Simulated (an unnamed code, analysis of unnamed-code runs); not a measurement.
## BaH2(011): segregation of V_Ba

How does the energy of V_Ba change with depth under the (011) face of BaH2? Model: a cell of 48 host atoms with 1 Ba taken out, a symmetric slab with vacuum.

Calculated with the unnamed code; plane-wave PAW DFT, PBEsol and LDA; a slab with vacuum, neutral defects.

## 1. Set-up

The cell holds 47 atoms: 15 Ba and 32 H. Cell: a = 8.357 Å, b = 10.445 Å, c = 22.000 Å, α = 90.0°, β = 90.0°, γ = 90.0°. It derives from BaH2 (space group Pnma), repeated 2×1×1. Vacuum lies along c. Nearest the centre at fractional (0.626, 0.055, 0.681): H21 at 2.46 Å, H44 at 2.46 Å, H32 at 2.50 Å, H47 at 2.52 Å, H38 at 2.85 Å, H15 at 2.85 Å, H37 at 3.28 Å, Ba29 at 4.01 Å.

Coordinates:

```xyz
47
Lattice="8.3566 0.0000 0.0000 0.0000 10.4445 0.0000 0.0000 0.0000 22.0000" Properties=species:S:1:pos:R:3
Ba    1.0515    0.5791   14.9865
Ba    1.0507    6.4148   10.3318
Ba    3.1400    5.4285    7.0253
Ba    3.1408   10.0377   11.6758
Ba    1.0517    2.4028    9.0206
Ba    1.0533    7.0851   14.2092
Ba    3.1411    3.6057   12.9890
Ba    3.1416    9.3685    7.7988
H     1.0529    3.0476   14.6042
H     1.0492    9.1115    9.8963
H     3.1419    2.9592    7.4060
H     3.1412    7.3412   12.1126
H     1.0514    7.3501    6.7788
H     1.0532    1.6775   11.9011
H     3.1390    9.1010   15.2307
H     3.1401    4.3345   10.1024
H     3.1416    5.6952   14.6043
H     3.1410    0.8437    9.4689
H     1.0521    0.3128    7.4050
H     1.0522    5.1649   12.5395
H     3.1408    1.0827   13.7825
H     3.1408    7.0594    8.9467
H     1.0483    4.9243    8.2249
H     1.0524    9.3953   13.0638
Ba    5.2308    6.4147   10.3316
Ba    7.3180    5.4290    7.0186
Ba    7.3191   10.0384   11.6779
Ba    5.2312    2.4025    9.0204
Ba    5.2299    7.0856   14.2086
Ba    7.3188    3.6065   12.9900
Ba    7.3201    9.3676    7.8001
H     5.2283    3.0467   14.6044
H     5.2316    9.1115    9.8965
H     7.3199    2.9612    7.4058
H     7.3187    7.3418   12.1112
H     5.2293    7.3502    6.7795
H     5.2297    1.6781   11.8996
H     7.3186    9.1044   15.2249
H     7.3188    4.3282   10.1137
H     7.3198    5.6978   14.6050
H     7.3202    0.8431    9.4703
H     5.2310    0.3126    7.4048
H     5.2291    5.1654   12.5397
H     7.3182    1.0853   13.7853
H     7.3193    7.0550    8.9422
H     5.2311    4.9236    8.2252
H     5.2290    9.3966   13.0645
```

The cell's shortest repeat is 8.4 Å.

## 2. The clean slab

The slab is cut stoichiometric, symmetric and without a dipole, at the in-plane lattice of the database's bulk structure, and all its atoms relax. Miller indices refer to pymatgen's conventional standard cell, whose axes can be ordered otherwise than in the space-group symbol.

File slab/input.yaml:

```yaml
crystal:
  lattice:
    - [4.178293, 0.0, 0.0]
    - [0.0, 10.444517, 0.0]
    - [0.0, 0.0, 22.0]
  atoms:
    - { symbol: Ba, position: [0.25, 0.0406675, 0.700294] }
    - { symbol: Ba, position: [0.25, 0.6114369, 0.4653083] }
    - { symbol: Ba, position: [0.75, 0.5347163, 0.299706] }
    - { symbol: Ba, position: [0.75, 0.9639469, 0.5346917] }
    - { symbol: Ba, position: [0.25, 0.240301, 0.412255] }
    - { symbol: Ba, position: [0.25, 0.6695316, 0.6472406] }
    - { symbol: Ba, position: [0.75, 0.3350829, 0.587745] }
    - { symbol: Ba, position: [0.75, 0.9058522, 0.3527594] }
    - { symbol: H, position: [0.25, 0.308043, 0.6858774] }
    - { symbol: H, position: [0.25, 0.8788124, 0.4508918] }
    - { symbol: H, position: [0.75, 0.2673408, 0.3141226] }
    - { symbol: H, position: [0.75, 0.6965714, 0.5491082] }
    - { symbol: H, position: [0.25, 0.7431656, 0.3008876] }
    - { symbol: H, position: [0.25, 0.1723962, 0.5358733] }
    - { symbol: H, position: [0.75, 0.8322182, 0.6991124] }
    - { symbol: H, position: [0.75, 0.4029876, 0.4641267] }
    - { symbol: H, position: [0.75, 0.523732, 0.6684033] }
    - { symbol: H, position: [0.75, 0.0945014, 0.4334176] }
    - { symbol: H, position: [0.25, 0.0516518, 0.3315967] }
    - { symbol: H, position: [0.25, 0.4808824, 0.5665824] }
    - { symbol: H, position: [0.75, 0.1054314, 0.6347677] }
    - { symbol: H, position: [0.75, 0.6762008, 0.399782] }
    - { symbol: H, position: [0.25, 0.4699524, 0.3652323] }
    - { symbol: H, position: [0.25, 0.8991831, 0.600218] }
basis:
  ecutwfc: 420
  xc_grid: 2
hamiltonian:
  xc: pbesol
kpoints:
  mp_grid: { grid: [2, 1, 1] }
scf:
  occupations: { method: fermi_dirac, width: 0.01 }
  max_iter: 80
relax:
  f_tol: 0.01
  max_steps: 100
  random_displacement: { amplitude: 0.03, seed: 8130 }
output:
  forces: true
  eigenvalues: true
```

On the command line:

```
dft run input.yaml --threads 4 --pin off --max-ram 15073MiB --backend cpu --events-out ev --progress --plain --runs-dir out
```

Numbers of over 12 decimals in the logs are rounded to 6 here.

Log:

```text
[... repeated set-up lines and file paths are left out, and long positions are rounded to six places ...]
The last accepted step is kept in <dir> (removed where the run ends without a failure and the disk answers)
Engine: dft, aarch64-unknown-linux-gnu
Pseudopotentials: kind: paw
Pseudopotential: Ba, paw, valence charge 10, recommended cutoff 420 eV (normal), Ba.paw
Pseudopotential: H, paw, valence charge 1, recommended cutoff 420 eV (normal), H.paw
Functional definition: PBEsol
  exchange = pbesol_x
  correlation = pbesol_c
Crystal: 24 atoms, lattice volume = 960.086 Å³
Basis set: ecut = 420 eV, 18695 PW (Γ), exchange–correlation on 60×144×300 points (8 copies of the dense FFT grid, shifted against one another)
Bands: 72, of which v1, the nominal top of the filled ones, is band 48 counted from 1 (47 counted from 0)
Symmetry: 1 space group operations
k-points: 2
Non-local potential: Ba, projectors of the file, l = 0: 3, l = 1: 2, l = 2: 2, l = 3: 2
Non-local potential: H, projectors of the file, l = 0: 2, l = 1: 1
PAW form: soft (Blöchl's): semilocal exchange-correlation on the pseudo side does not see the compensation charge
PAW frozen core: Ba, regenerated for the run's functional, and the local potential with it (the file was generated under x = pbe(κ = 0.804, μ = 0.219515), c = pbe(β = 0.066725))
PAW one-centre angular grid: Ba, 194 points (default); XC on 64 Gauss nodes
PAW one-centre angular grid: H, 110 points (default); XC on 64 Gauss nodes
Initial density: superposition of atomic densities (neutral atoms: chi_scale 0, normalization atom), corrected by the library's trained network
Initial wavefunctions: pseudopotential atomic-orbital guess
Functional: x = pbesol(κ = 0.804, μ = 0.123457), c = pbesol(β = 0.046)
SCF iter   1: F=—  HF=-47160.446651 eV  |F-HF|=—  |Δ(HF+E_count)|=         —  Δρ=4.87e-3  dr2=2.60e-1  ethr=1.77e-3  ⟨swp⟩=11.0  Hψ=892  notcnv=0  defer=16
preconditioner: auto → Resta (q_TF=auto, 1.859 Å⁻¹)  ε∞=1.9  [insulator: Δε(μ)=1.981 eV  Ē_g=11.359 eV  σ=0.010 eV  W_gap=1.00  n_scr=104 (ndim 8)  ℏωp=10.7 eV  f_vac=0.470  D(μ)=0.00/eV (n_scr^D=0)  ε∞_Penn≈1.9  vacuum switching on, ρ_ref=9.4e-3 e/Å³]
SCF iter   2: F=—  HF=-47160.392610 eV  |F-HF|=—  |Δ(HF+E_count)|=   5.40e-2  Δρ=1.63e-3  dr2=2.62e-2  ethr=2.70e-4  ⟨swp⟩=2.5  Hψ=209  notcnv=0  defer=37
SCF iter   3: F=—  HF=-47160.393748 eV  |F-HF|=—  |Δ(HF+E_count)|=   1.14e-3  Δρ=3.09e-4  dr2=1.78e-3  ethr=2.73e-5  ⟨swp⟩=3.0  Hψ=159  notcnv=0  defer=37
SCF iter   4: F=—  HF=-47160.394421 eV  |F-HF|=—  |Δ(HF+E_count)|=   6.74e-4  Δρ=1.24e-4  dr2=2.02e-4  ethr=1.85e-6  ⟨swp⟩=3.0  Hψ=176  notcnv=0  defer=37
SCF iter   5: F=—  HF=-47160.394559 eV  |F-HF|=—  |Δ(HF+E_count)|=   1.38e-4  Δρ=2.88e-5  dr2=2.23e-5  ethr=2.11e-7  ⟨swp⟩=2.5  Hψ=215  notcnv=0  defer=37
[...]
Harris-Foulkes:  -47161.399996 eV  (|F-HF|=3.03e-9)
Internal energy: -47161.399996 eV  (E = F + TS)
E sigma→0 (E₀):  -47161.399996 eV
Fermi energy:    1.492176 eV
--- Per-component energies (eV) ---
  E_band       = -982.119017
  E_kinetic    = 1553.391001
  E_local      = -24614.330804  (includes V_loc(G=0)·N_el)
  E_nonlocal   = 486.690235
  E_hartree    = 11580.820757
  E_xc         = -1473.827444
  E_vxc        = -1265.510142  (∫ρ·V_xc dr)
  E_paw        = -41130.151261  (= ΣΔE_a)
  E_vpaw       = -303.993157  (= ΣTr[D̂ρ^β])
  E_aug_tail   = -0.017641  (compensation charges beyond the density's cutoff)
  E_ewald      = 6434.813696
  E_core_change = 1.211465  (= ΣΔE_core)
  E_smearing   = -0.000000  (= −TS)
  E_closure    = -0.000000  (closes the sum)
  Σ components = -47161.399996   (vs F -47161.399996, Δ=0.00e0)
--- Forces (eV/Å), atoms counted from 1 ---
  atom   1  Ba     0.00007057    -0.00359766     0.00118043
  atom   2  Ba    -0.00008720     0.00128060    -0.00008928
  atom   3  Ba     0.00003951     0.00373623    -0.00119311
  atom   4  Ba    -0.00010334    -0.00130872    -0.00006536
  atom   5  Ba     0.00000755    -0.00068021    -0.00118225
  atom   6  Ba    -0.00012306     0.00167503     0.00122455
  atom   7  Ba    -0.00002827     0.00101180     0.00096770
  atom   8  Ba    -0.00011408    -0.00190921    -0.00142449
[...]
atom  21  H     -0.00004941    -0.00038632    -0.00116658
  atom  22  H      0.00007568     0.00028961     0.00097415
  atom  23  H     -0.00011508     0.00032159     0.00117419
  atom  24  H      0.00004280    -0.00028245    -0.00099230
  max |Σ_I F_I| component: 1.65e-6 eV/Å
--- Band table (eV) ---
  k-point 0: bands = ["-26.4372", "-26.4367", "-26.0337", "-26.0315", [... 64 left out ...] "5.0691", "5.1093", "5.4228", "5.4469"]
  k-point 1: bands = ["-26.4000", "-26.3995", "-25.9986", "-25.9982", [... 64 left out ...] "5.5618", "5.5619", "5.8330", "5.8331"]
--- Relaxed structure (8 steps of the walk, 8 accepted, 0 SCFs on fresh bases) ---
  F+E_penalty+E_count = -47161.39999627 eV   max|allowed force component| = 4.466e-3 eV/Å
  atoms:
    - { symbol: Ba, position: [0.251676, 0.055008, 0.681515] }
    - { symbol: Ba, position: [0.251687, 0.614218, 0.469622] }
    - { symbol: Ba, position: [0.751690, 0.520255, 0.318899] }
    - { symbol: Ba, position: [0.751686, 0.961058, 0.530780] }
    - { symbol: Ba, position: [0.251712, 0.230444, 0.409993] }
    - { symbol: Ba, position: [0.251751, 0.677985, 0.645908] }
    - { symbol: Ba, position: [0.751716, 0.344814, 0.590403] }
    - { symbol: Ba, position: [0.751745, 0.897283, 0.354495] }
    - { symbol: H, position: [0.251729, 0.291286, 0.663931] }
    - { symbol: H, position: [0.251655, 0.872299, 0.449829] }
    - { symbol: H, position: [0.751722, 0.283975, 0.336464] }
    - { symbol: H, position: [0.751653, 0.702977, 0.550579] }
    - { symbol: H, position: [0.251653, 0.704158, 0.307735] }
    - { symbol: H, position: [0.251687, 0.160572, 0.540675] }
    - { symbol: H, position: [0.751627, 0.871122, 0.692683] }
    - { symbol: H, position: [0.751681, 0.414713, 0.459699] }
[...]
- { symbol: H, position: [0.751682, 0.103363, 0.626660] }
    - { symbol: H, position: [0.751679, 0.675711, 0.406428] }
    - { symbol: H, position: [0.251699, 0.471905, 0.373747] }
    - { symbol: H, position: [0.251679, 0.899568, 0.593983] }
[key lines of the parts left out:]
SCF converged after 6 iterations
Free energy (F): -47161.399996 eV
```

Elapsed: 28 s, on 4 threads of Arm Neoverse V1, shared host; peak memory 1.1 GiB; 1.8 min of CPU time.

Relaxation path:

```
step  energy less that of the first step (eV)  largest force component (eV/Å)
   1                                   0.0000                          0.9488
   2                                  -0.6143                          0.3408
   3                                  -0.8253                          0.2006
   4                                  -0.9760                          0.0918
   5                                  -0.9944                          0.1158
   6                                  -1.0021                          0.0220
   7                                  -1.0047                          0.0286
   8                                  -1.0054                          0.0045
```

The atoms that moved most (Å, from the sites as typed, ahead of the random displacement, the mean shift of all atoms taken out):

| atom | dx | dy | dz | length |
| --- | --- | --- | --- | --- |
| H9 | 0.000 | -0.174 | -0.487 | 0.518 |
| H11 | 0.000 | 0.174 | 0.487 | 0.517 |
| Ba3 | 0.000 | -0.150 | 0.418 | 0.444 |
| Ba1 | 0.000 | 0.150 | -0.418 | 0.444 |
| H13 | 0.000 | -0.407 | 0.146 | 0.432 |
| H15 | 0.000 | 0.407 | -0.146 | 0.432 |
| H19 | 0.000 | -0.225 | 0.105 | 0.248 |
| H17 | 0.000 | 0.225 | -0.105 | 0.248 |

The relaxed structure:

```xyz
24
Lattice="4.1783 0.0000 0.0000 0.0000 10.4445 0.0000 0.0000 0.0000 22.0000" Properties=species:S:1:pos:R:3
Ba    1.0516    0.5745   14.9933
Ba    1.0516    6.4152   10.3317
Ba    3.1408    5.4338    7.0158
Ba    3.1408   10.0378   11.6772
Ba    1.0517    2.4069    9.0198
Ba    1.0519    7.0812   14.2100
Ba    3.1409    3.6014   12.9889
Ba    3.1410    9.3717    7.7989
H     1.0518    3.0423   14.6065
H     1.0515    9.1107    9.8962
H     3.1409    2.9660    7.4022
H     3.1406    7.3423   12.1127
H     1.0515    7.3546    6.7702
H     1.0516    1.6771   11.8949
H     3.1405    9.0985   15.2390
H     3.1407    4.3315   10.1134
H     3.1410    5.6941   14.6040
H     3.1409    0.8475    9.4723
H     1.0519    0.3142    7.4046
H     1.0517    5.1609   12.5365
H     3.1407    1.0796   13.7865
H     3.1407    7.0575    8.9414
H     1.0517    4.9288    8.2224
H     1.0516    9.3956   13.0676
```

With the common shift taken out, atoms move by up to 0.52 Å from the bulk-cut sites, and by up to 0.49 Å along the normal.

On a dense mesh the slab's energy differs by 11 meV an atom, so the sampling is kept; the layers are compared at one sampling, where most of this error should cancel, which was not tested.

## 3. Does the supercell reconstruct?

The clean supercell is relaxed from displaced atoms, since a reconstruction that only the larger cell allows would otherwise be counted to the defect.

File pristine.relax/input.yaml:

```yaml
crystal:
  lattice:
    - [8.356586, 0.0, 0.0]
    - [0.0, 10.444517, 0.0]
    - [0.0, 0.0, 22.0]
  atoms:
    - { symbol: Ba, position: [0.12583801, 0.05500788, 0.68151492] }
    - { symbol: Ba, position: [0.12584361, 0.61421772, 0.46962216] }
    - { symbol: Ba, position: [0.37584508, 0.5202551, 0.3188993] }
    - { symbol: Ba, position: [0.37584298, 0.96105775, 0.53077969] }
[... 38 atom lines left out ...]
    - { symbol: H, position: [0.62587139, 0.03008748, 0.33657387] }
    - { symbol: H, position: [0.62585713, 0.49412185, 0.56984122] }
    - { symbol: H, position: [0.87584116, 0.10336323, 0.62665975] }
    - { symbol: H, position: [0.87583947, 0.67571149, 0.40642763] }
    - { symbol: H, position: [0.62584927, 0.4719046, 0.37374703] }
    - { symbol: H, position: [0.62583956, 0.89956798, 0.59398346] }
basis:
  ecutwfc: 420
  xc_grid: 2
hamiltonian:
  xc: pbesol
kpoints:
  mp_grid: { grid: [1, 1, 1] }
scf:
  occupations: { method: fermi_dirac, width: 0.01 }
  max_iter: 100
output:
  forces: true
relax:
  f_tol: 0.015
  max_steps: 80
  random_displacement: { amplitude: 0.05, seed: 8139 }
```

Log:

```text
[...]
Crystal: 48 atoms, lattice volume = 1920.171 Å³
Basis set: ecut = 420 eV, 37545 PW (Γ), exchange–correlation on 120×144×300 points (8 copies of the dense FFT grid, shifted against one another)
Bands: 144, of which v1, the nominal top of the filled ones, is band 96 counted from 1 (95 counted from 0)
Symmetry: 1 space group operations
k-points: 1
[...]
SCF iter   1: F=—  HF=-94322.723064 eV  |F-HF|=—  |Δ(HF+E_count)|=         —  Δρ=4.67e-3  dr2=4.14e-1  ethr=1.77e-3  ⟨swp⟩=11.0  Hψ=893  notcnv=0  defer=26
[...]
SCF iter   6: F=-94322.639981 eV  HF=-94322.639981 eV  |F-HF|=2.10e-7  |Δ(HF+E_count)|=   5.83e-6  Δρ=5.61e-6  dr2=1.64e-6  ethr=2.93e-9  ⟨swp⟩=4.0  Hψ=436  notcnv=0
SCF 1 converged in 6 iterations: F = -94322.639981 eV  dr2 = 1.64e-6
[...]
- { symbol: Ba, position: [0.376012, 0.344752, 0.590302] }
    - { symbol: Ba, position: [0.376068, 0.896501, 0.354387] }
    - { symbol: H, position: [0.126127, 0.291317, 0.663721] }
    - { symbol: H, position: [0.125688, 0.871896, 0.449727] }
    - { symbol: H, position: [0.376113, 0.282853, 0.336530] }
    - { symbol: H, position: [0.376025, 0.702401, 0.550465] }
    - { symbol: H, position: [0.125943, 0.703249, 0.308021] }
    - { symbol: H, position: [0.126169, 0.160134, 0.540855] }
    - { symbol: H, position: [0.375759, 0.870890, 0.692201] }
    - { symbol: H, position: [0.375889, 0.414525, 0.459093] }
[...]
- { symbol: Ba, position: [0.626130, 0.229546, 0.409912] }
    - { symbol: Ba, position: [0.625976, 0.677930, 0.645739] }
    - { symbol: Ba, position: [0.875949, 0.344823, 0.590348] }
    - { symbol: Ba, position: [0.876099, 0.896417, 0.354447] }
[...]
- { symbol: H, position: [0.875876, 0.103441, 0.626500] }
    - { symbol: H, position: [0.875997, 0.675002, 0.406358] }
    - { symbol: H, position: [0.626121, 0.470931, 0.373769] }
    - { symbol: H, position: [0.625869, 0.899192, 0.593736] }
[key lines of the parts left out:]
SCF converged after 6 iterations
Free energy (F): -94322.799894 eV
Fermi energy:    1.493824 eV
```

It took 21 s on 4 threads; peak memory 1.3 GiB.

Atoms end at most 0.02 Å from the small cell's positions, so the small cell's structure is at least a local minimum.

(Continued in part 2 of 3.)

[Logs are printed without paths, hosts, clocks, repeated set-up lines and the standing remarks that a program may print on its own settings, such as how far it seeks lower states.]

[Hosts, paths, dates, database ids (printed as entryN), source tags and the programs' standing remarks are cut or masked in the printed files.]

[Maps of the electrostatic potential energy from the unnamed code leave out the sawtooth potential of an applied field or a dipole correction, so their vacuum need not be flat.]
